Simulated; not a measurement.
# Amorphous Al2O3: valence band and core levels, part 3 of 7

How wide do site differences make the core lines of amorphous Al2O3?

DFT, PBEsol, plane-wave PAW, scalar-relativistic; PAW set soft_1.

So far. Step 3 (Dynamics at 3500 K): Beyond half the shortest lattice vector, 3.6 Å, g(r) counts periodic images.

## Step 4: Dynamics at 1925 K

A short run with the thermostat set to 1925 K, starting from rest and too brief to equilibrate, lets it settle further; the cutoff and mesh are cut down, since only a plausible structure is wanted.

input.yaml reads:

```yaml
crystal:
  lattice:
    - [7.2578599433, 0.0, 0.0]
    - [0.0, 7.2578599433, 0.0]
    - [0.0, 0.0, 7.2578599433]
  atoms:
    - { symbol: Al, position: [0.3955293778, 0.5013790508, 0.6055005974] }
    - { symbol: Al, position: [0.3060747166, 1.1005310237, 0.7556288801] }
    - { symbol: Al, position: [-0.1215807408, 0.8611108533, 1.0312315325] }
    - { symbol: Al, position: [0.6179012117, 0.096140072, 0.2223017152] }
    - { symbol: Al, position: [0.9062751346, 0.6226708324, 0.6546634214] }
    - { symbol: Al, position: [0.6692805706, 0.5150860682, 0.2914531001] }
    - { symbol: Al, position: [0.0359400672, 0.2935366473, 1.0339385192] }
    - { symbol: Al, position: [0.2522914022, 1.0168095015, 0.160415861] }
    - { symbol: Al, position: [0.2005632776, 0.6424339236, 0.187574703] }
    - { symbol: Al, position: [0.0829630443, 0.3364512715, 0.4938711633] }
    - { symbol: Al, position: [0.4946153898, 0.7802773842, 0.8766739684] }
    - { symbol: Al, position: [-0.0700329147, 0.9746609613, 0.4423411605] }
    - { symbol: Al, position: [0.5090390275, 0.8462473692, 0.4240955562] }
    - { symbol: Al, position: [0.4964644571, 0.3306763424, 0.9238294185] }
    - { symbol: O, position: [0.7993193014, 0.7079514025, 0.8784491571] }
    - { symbol: O, position: [0.1040167736, 0.1047948253, 0.6505125622] }
    - { symbol: O, position: [0.6984956792, 0.8620576018, 0.1820004491] }
    - { symbol: O, position: [-0.1573052269, 1.1225378824, 0.1500976811] }
    - { symbol: O, position: [0.074349445, 0.0107205631, 0.9987295765] }
    - { symbol: O, position: [0.0860339264, 0.5263370217, 0.8055260653] }
    - { symbol: O, position: [0.327508392, 0.7305413664, 1.0410700597] }
    - { symbol: O, position: [0.4328007343, 0.8704037597, 0.6478570182] }
    - { symbol: O, position: [0.7424415891, 0.8984501791, 0.5563963322] }
    - { symbol: O, position: [0.5438851505, 0.6359086473, 0.4264551209] }
    - { symbol: O, position: [0.8340144936, 0.4447351683, 0.5149204534] }
    - { symbol: O, position: [-0.0150224538, 0.5577319858, 0.1447987973] }
    - { symbol: O, position: [0.4019756315, 1.0647928339, 0.325544958] }
    - { symbol: O, position: [0.4531466434, 0.2725276889, 0.6136544271] }
    - { symbol: O, position: [0.2267597398, 0.5183845657, 0.4576195109] }
    - { symbol: O, position: [0.1258801337, 0.267695538, 0.2687220876] }
    - { symbol: O, position: [0.5834943855, 0.3403197996, 0.1591521516] }
    - { symbol: O, position: [0.1261670551, 0.8478978547, 0.3101117716] }
    - { symbol: O, position: [0.2619849342, 0.2961540067, -0.0906154458] }
    - { symbol: O, position: [0.4868820534, 1.0421212214, -0.0087360529] }
    - { symbol: O, position: [0.50653378, 0.5304867518, 0.7841767651] }
kpoints:
  mp_grid: { grid: [1, 1, 1] }
scf:
  occupations: { method: fermi_dirac, width: 0.1 }
  n_extra_bands: 23
hamiltonian:
  xc: pbesol
  pseudopotentials: { kind: paw, paw: { folder: soft_1 }, xc_functional: pbe }
output:
  forces: true
basis:
  ecutwfc: 320
md:
  timestep: 1.5
  n_steps: 396
  ensemble: nvt_langevin
  temperature: 1925
  seed: 1
```

Command:

```sh
> dft run input.yaml --threads 8 --pin off --max-ram 23552MiB --backend cpu --events-out ev --progress --plain --runs-dir out
```

Numbers of over 12 decimals in the logs are rounded to 6 here.

Output:

```text
[...]
Crystal: 35 atoms, lattice volume = 382.319 Å³
Basis set: ecut = 320 eV, 4945 PW (Γ), exchange–correlation on 90×90×90 points (8 copies of the dense FFT grid, shifted against one another)
Bands: 107, of which v1, the nominal top of the filled ones, is band 84 counted from 1 (83 counted from 0)
Symmetry: 1 space group operations
k-points: 1
[...]
SCF iter   1: F=—  HF=-19159.244921 eV  |F-HF|=—  |Δ(HF+E_count)|=         —  Δρ=1.20e-1  dr2=6.37e1  ethr=3.10e-3  ⟨swp⟩=6.0  Hψ=439  notcnv=0
[...]
SCF iter  11: F=-19140.211185 eV  HF=-19140.211185 eV  |F-HF|=2.73e-10  |Δ(HF+E_count)|=   6.82e-8  Δρ=1.58e-6  dr2=7.91e-9  ethr=2.08e-11  ⟨swp⟩=4.0  Hψ=344  notcnv=0
SCF 1 converged in 11 iterations: F = -19140.211185 eV  dr2 = 7.91e-9
[...]
md step     0: t =     0.00 fs  T =     0.0 K  F+E_penalty+E_count = -19140.21118507 eV  E_kin = 0.000000 eV  (11 SCF iters)
[...]
SCF iter   7: F=-19140.574397 eV  HF=-19140.574397 eV  |F-HF|=5.61e-9  |Δ(HF+E_count)|=   2.82e-9  Δρ=2.32e-6  dr2=1.58e-8  ethr=2.08e-11  ⟨swp⟩=4.0  Hψ=335  notcnv=0
SCF 2 converged in 7 iterations: F = -19140.574397 eV  dr2 = 1.58e-8
md step     1: t =     1.50 fs  T =   132.1 K  F+E_penalty+E_count = -19140.57439655 eV  E_kin = 0.597763 eV  (7 SCF iters)
[...]
SCF iter   9: F=-19141.556550 eV  HF=-19141.556550 eV  |F-HF|=2.09e-9  |Δ(HF+E_count)|=   1.06e-8  Δρ=1.84e-6  dr2=1.28e-8  ethr=2.08e-11  ⟨swp⟩=3.0  Hψ=388  notcnv=0
SCF 3 converged in 9 iterations: F = -19141.556550 eV  dr2 = 1.28e-8
[...]
md step     2: t =     3.00 fs  T =   394.9 K  F+E_penalty+E_count = -19141.55654980 eV  E_kin = 1.786726 eV  (9 SCF iters)
[... from here on, the SCF cycles and remarks between the steps are left out ...]
md step     3: t =     4.50 fs  T =   714.0 K  F+E_penalty+E_count = -19142.91403450 eV  E_kin = 3.230416 eV  (9 SCF iters)
md step     4: t =     6.00 fs  T =  1043.2 K  F+E_penalty+E_count = -19144.40215595 eV  E_kin = 4.719411 eV  (10 SCF iters)
md step     5: t =     7.50 fs  T =  1406.8 K  F+E_penalty+E_count = -19145.86326673 eV  E_kin = 6.364717 eV  (8 SCF iters)
md step     6: t =     9.00 fs  T =  1753.4 K  F+E_penalty+E_count = -19147.16604630 eV  E_kin = 7.932544 eV  (8 SCF iters)
md step     7: t =    10.50 fs  T =  2054.0 K  F+E_penalty+E_count = -19148.21453463 eV  E_kin = 9.292532 eV  (7 SCF iters)
md step     8: t =    12.00 fs  T =  2183.8 K  F+E_penalty+E_count = -19148.96135578 eV  E_kin = 9.879676 eV  (7 SCF iters)
md step     9: t =    13.50 fs  T =  2180.3 K  F+E_penalty+E_count = -19149.40020348 eV  E_kin = 9.863967 eV  (8 SCF iters)
md step    10: t =    15.00 fs  T =  2227.9 K  F+E_penalty+E_count = -19149.60356612 eV  E_kin = 10.079294 eV  (10 SCF iters)
md step    11: t =    16.50 fs  T =  2145.6 K  F+E_penalty+E_count = -19149.65519499 eV  E_kin = 9.706997 eV  (7 SCF iters)
md step    12: t =    18.00 fs  T =  2159.7 K  F+E_penalty+E_count = -19149.63327131 eV  E_kin = 9.770519 eV  (7 SCF iters)
md step    13: t =    19.50 fs  T =  2103.3 K  F+E_penalty+E_count = -19149.57546917 eV  E_kin = 9.515509 eV  (8 SCF iters)
md step    14: t =    21.00 fs  T =  2006.6 K  F+E_penalty+E_count = -19149.54102465 eV  E_kin = 9.078258 eV  (8 SCF iters)
md step    15: t =    22.50 fs  T =  1984.9 K  F+E_penalty+E_count = -19149.61243829 eV  E_kin = 8.979718 eV  (7 SCF iters)
md step    16: t =    24.00 fs  T =  2004.2 K  F+E_penalty+E_count = -19149.74943139 eV  E_kin = 9.067247 eV  (7 SCF iters)
md step    17: t =    25.50 fs  T =  1991.6 K  F+E_penalty+E_count = -19149.85915800 eV  E_kin = 9.010088 eV  (7 SCF iters)
md step    18: t =    27.00 fs  T =  1931.7 K  F+E_penalty+E_count = -19149.85407196 eV  E_kin = 8.739204 eV  (7 SCF iters)
md step    19: t =    28.50 fs  T =  1936.3 K  F+E_penalty+E_count = -19149.67988516 eV  E_kin = 8.759874 eV  (7 SCF iters)
md step    20: t =    30.00 fs  T =  1955.0 K  F+E_penalty+E_count = -19149.43141422 eV  E_kin = 8.844808 eV  (10 SCF iters)
md step    21: t =    31.50 fs  T =  1801.7 K  F+E_penalty+E_count = -19149.18520406 eV  E_kin = 8.151125 eV  (7 SCF iters)
md step    22: t =    33.00 fs  T =  1733.2 K  F+E_penalty+E_count = -19149.01747576 eV  E_kin = 7.841376 eV  (7 SCF iters)
md step    23: t =    34.50 fs  T =  1747.8 K  F+E_penalty+E_count = -19149.03272421 eV  E_kin = 7.907394 eV  (8 SCF iters)
md step    24: t =    36.00 fs  T =  1818.5 K  F+E_penalty+E_count = -19149.26424441 eV  E_kin = 8.226950 eV  (7 SCF iters)
md step    25: t =    37.50 fs  T =  1923.9 K  F+E_penalty+E_count = -19149.70645632 eV  E_kin = 8.703734 eV  (8 SCF iters)
md step    26: t =    39.00 fs  T =  2017.0 K  F+E_penalty+E_count = -19150.21877409 eV  E_kin = 9.124920 eV  (8 SCF iters)
md step    27: t =    40.50 fs  T =  2047.5 K  F+E_penalty+E_count = -19150.63420194 eV  E_kin = 9.263094 eV  (7 SCF iters)
md step    28: t =    42.00 fs  T =  2021.0 K  F+E_penalty+E_count = -19150.94027629 eV  E_kin = 9.143265 eV  (8 SCF iters)
md step    29: t =    43.50 fs  T =  2066.5 K  F+E_penalty+E_count = -19151.17627932 eV  E_kin = 9.349016 eV  (7 SCF iters)
md step    30: t =    45.00 fs  T =  2142.9 K  F+E_penalty+E_count = -19151.28457479 eV  E_kin = 9.694694 eV  (9 SCF iters)
md step    31: t =    46.50 fs  T =  2132.2 K  F+E_penalty+E_count = -19151.19469794 eV  E_kin = 9.646121 eV  (7 SCF iters)
md step    32: t =    48.00 fs  T =  2074.9 K  F+E_penalty+E_count = -19150.98645480 eV  E_kin = 9.387184 eV  (7 SCF iters)
md step    33: t =    49.50 fs  T =  2012.7 K  F+E_penalty+E_count = -19150.74687575 eV  E_kin = 9.105615 eV  (7 SCF iters)
md step    34: t =    51.00 fs  T =  2012.6 K  F+E_penalty+E_count = -19150.55226876 eV  E_kin = 9.105395 eV  (7 SCF iters)
md step    35: t =    52.50 fs  T =  1945.1 K  F+E_penalty+E_count = -19150.43333460 eV  E_kin = 8.799869 eV  (8 SCF iters)
md step    36: t =    54.00 fs  T =  1885.5 K  F+E_penalty+E_count = -19150.37297659 eV  E_kin = 8.529965 eV  (7 SCF iters)
md step    37: t =    55.50 fs  T =  1826.2 K  F+E_penalty+E_count = -19150.42045739 eV  E_kin = 8.261926 eV  (8 SCF iters)
md step    38: t =    57.00 fs  T =  1746.9 K  F+E_penalty+E_count = -19150.61062076 eV  E_kin = 7.903365 eV  (7 SCF iters)
md step    39: t =    58.50 fs  T =  1868.5 K  F+E_penalty+E_count = -19150.90524705 eV  E_kin = 8.453341 eV  (8 SCF iters)
[...]
md step    58: t =    87.00 fs  T =  1866.6 K  F+E_penalty+E_count = -19152.72917743 eV  E_kin = 8.444911 eV  (7 SCF iters)
md step    59: t =    88.50 fs  T =  1926.3 K  F+E_penalty+E_count = -19152.55871501 eV  E_kin = 8.714894 eV  (7 SCF iters)
md step    60: t =    90.00 fs  T =  1892.7 K  F+E_penalty+E_count = -19152.42178966 eV  E_kin = 8.562615 eV  (9 SCF iters)
md step    61: t =    91.50 fs  T =  1776.0 K  F+E_penalty+E_count = -19152.29249913 eV  E_kin = 8.034659 eV  (7 SCF iters)
md step    62: t =    93.00 fs  T =  1818.5 K  F+E_penalty+E_count = -19152.19131291 eV  E_kin = 8.227028 eV  (7 SCF iters)
md step    63: t =    94.50 fs  T =  1855.1 K  F+E_penalty+E_count = -19152.17166967 eV  E_kin = 8.392826 eV  (7 SCF iters)
md step    64: t =    96.00 fs  T =  1972.6 K  F+E_penalty+E_count = -19152.23871929 eV  E_kin = 8.924133 eV  (7 SCF iters)
md step    65: t =    97.50 fs  T =  2110.1 K  F+E_penalty+E_count = -19152.31373246 eV  E_kin = 9.546439 eV  (7 SCF iters)
md step    66: t =    99.00 fs  T =  2189.5 K  F+E_penalty+E_count = -19152.35041362 eV  E_kin = 9.905394 eV  (7 SCF iters)
md step    67: t =   100.50 fs  T =  2005.6 K  F+E_penalty+E_count = -19152.30892957 eV  E_kin = 9.073734 eV  (7 SCF iters)
md step    68: t =   102.00 fs  T =  1951.4 K  F+E_penalty+E_count = -19152.16993341 eV  E_kin = 8.828459 eV  (7 SCF iters)
SCF iter   1: F=—  HF=-19151.991624 eV  |F-HF|=—  |Δ(HF+E_count)|=         —  Δρ=6.75e-4  dr2=1.34e-3  ethr=7.27e-6  ⟨swp⟩=4.0  Hψ=322  notcnv=0  defer=13
[...]
SCF iter   7: F=-19151.991295 eV  HF=-19151.991295 eV  |F-HF|=5.82e-10  |Δ(HF+E_count)|=   6.14e-9  Δρ=2.40e-6  dr2=2.27e-8  ethr=2.08e-11  ⟨swp⟩=3.0  Hψ=415  notcnv=0
SCF 70 converged in 7 iterations: F = -19151.991295 eV  dr2 = 2.27e-8
md step    69: t =   103.50 fs  T =  1938.8 K  F+E_penalty+E_count = -19151.99129549 eV  E_kin = 8.771102 eV  (7 SCF iters)
[...]
SCF iter   9: F=-19151.776765 eV  HF=-19151.776765 eV  |F-HF|=2.07e-8  |Δ(HF+E_count)|=   1.04e-7  Δρ=2.65e-6  dr2=2.76e-8  ethr=2.08e-11  ⟨swp⟩=4.0  Hψ=342  notcnv=0
SCF 71 conve
```

It took 3.8 min on 8 threads of Arm Neoverse V1, shared host; peak memory 0.38 GiB.

The trajectory, sampled:

```
time (fs)  T (K)  potential (meV/atom)
      0.0      0                   0.0
     39.0   2017                -285.9
     79.5   1993                -344.8
    118.5   2100                -347.5
    159.0   2181                -358.4
    198.0   2209                -327.8
    237.0   1871                -305.7
    277.5   2140                -372.0
    316.5   2123                -351.7
    357.0   1877                -389.8
    396.0   2270                -462.8
    435.0   1662                -359.6
    475.5   1810                -378.4
    514.5   1943                -392.0
    555.0   1726                -400.6
    594.0   2053                -396.7
```

Mean square displacement at the end: Al 0.47 Å², O 1.2 Å².

Positions (Å) and forces (eV/Å) at 594.0 fs:

```xyz
35
Lattice="7.258 0.000 0.000 0.000 7.258 0.000 0.000 0.000 7.258" Properties=species:S:1:pos:R:3:forces:R:3 pbc="T T T"
Al    2.153    4.224    4.465   -0.940   -0.632   -1.368
Al    2.251    8.343    5.516   -0.668   -3.314    0.285
Al   -1.348    6.367    7.765    1.378   -0.663   -1.078
Al    4.315    1.313    1.331    0.686    0.794   -0.633
Al    5.412    4.777    5.086    0.109    0.067   -2.787
Al    4.816    3.896    1.783    1.650    3.505    2.785
Al   -0.494    2.142    8.136    0.653    0.608    0.732
Al    1.546    8.012    1.503   -3.387   -6.047    0.495
Al    0.701    4.786    1.867    2.126   -0.389    1.900
Al   -0.190    2.430    3.969   -1.011   -1.055    0.542
Al    2.913    5.850    6.716    0.735    2.762    1.688
Al    0.299    6.866    3.808   -2.105    1.404   -1.000
Al    3.629    6.291    3.174   -1.074    0.938    1.013
Al    2.486    3.397    7.211   -1.553   -1.723   -0.936
O     4.661    5.411    6.478    0.310    0.983    1.546
O     0.450    0.817    4.998    1.743    1.806    1.456
O     4.774    5.878    1.665   -2.643   -0.190    2.776
O    -1.546    8.065    0.009   -0.649    1.353    2.824
O     0.259   -0.897    8.582   -1.307    1.127   -2.946
O    -0.840    3.463    5.320    0.337   -2.445   -0.491
O     2.347    4.695    8.347    0.819    0.976    0.923
O     3.486    7.249    4.842   -1.036   -1.554   -0.799
O     6.258    5.808    3.922   -2.034   -0.363    0.974
O     3.859    4.512    3.816    0.329    0.940   -0.225
O     5.479    2.390    2.547   -0.668   -1.239   -0.227
O    -0.677    3.961    1.130   -0.623   -0.299   -1.130
O     2.939    8.160    2.253    5.650   -1.435    4.646
O     2.444    2.720    5.436    1.461    0.225    0.531
O     0.925    3.597    3.330    0.442   -0.654   -0.803
O     0.190    1.044    2.600   -0.577    1.152    0.495
O     4.084    2.957    0.641   -1.680   -2.220   -2.447
O     1.492    5.853    3.259    5.039   -0.641    0.803
O     1.373    2.092    0.670   -3.553    6.838   -3.377
O     2.438    7.518    0.059    2.242   -2.544   -4.285
O     1.775    4.725    6.127   -0.202    1.929   -1.881
```

From the last frames. The pair distribution g(r) by r; read off at these points:

```
r (Å)     O–O    O–Al  Al–Al
 0.03       0       0      0
 0.16       0       0      0
 0.29       0       0      0
 0.41       0       0      0
 0.60       0       0      0
 0.73       0       0      0
 0.86       0       0      0
 0.98       0       0      0
 1.11       0       0      0
 1.24       0       0      0
 1.37       0       0      0
 1.49       0       0      0
 1.68       0    3.81      0
 1.81       0    6.40      0
 1.94       0    2.61      0
 2.06  0.0637   0.861      0
 2.19   0.283   0.636      0
 2.32   0.859   0.227      0
 2.38    1.34  0.0718      0
 2.44    1.32       0      0
 2.64   0.977   0.176  0.528
 2.76    3.02   0.347  0.881
 2.89    1.72   0.512   3.00
 2.95    2.68   0.210   2.87
 3.02    2.00   0.157   3.02
 3.14    2.12   0.680   2.10
 3.27    1.07   0.781   2.68
 3.40   0.682    1.08  0.688
 3.59   0.844   0.997  0.949
 3.72   0.885    1.37  0.797
 3.84   0.460    1.32  0.538
 3.97   0.621    1.53  0.349
 4.10   0.421    1.12  0.874
 4.22   0.259    1.45  0.685
 4.35   0.588    1.30  0.387
 4.48   0.759    1.31  0.793
 4.67    1.08   0.916  0.477
 4.79    1.32   0.939   1.22
 4.86    1.42   0.595   1.24
 4.92   0.953   0.933  0.732
 5.05    1.68   0.703   1.53
```

Beyond half the shortest lattice vector, 3.6 Å, g(r) counts periodic images.

This step gave:

```yaml
free_energy: -19154.0949 eV
fermi_energy: 6.664 eV
gap_by_band_count: 2.700 eV
```

(Continued in part 4 of 7.)

[Logs are printed without paths, hosts, clocks, repeated set-up lines and the standing remarks that a program may print on its own settings, such as how far it seeks lower states.]

[Hosts, paths, dates, database ids (printed as entryN), source tags and the programs' standing remarks are cut or masked in the printed files.]

[Maps of the electrostatic potential energy from the program leave out the sawtooth potential of an applied field or a dipole correction, so their vacuum need not be flat; work functions include it.]
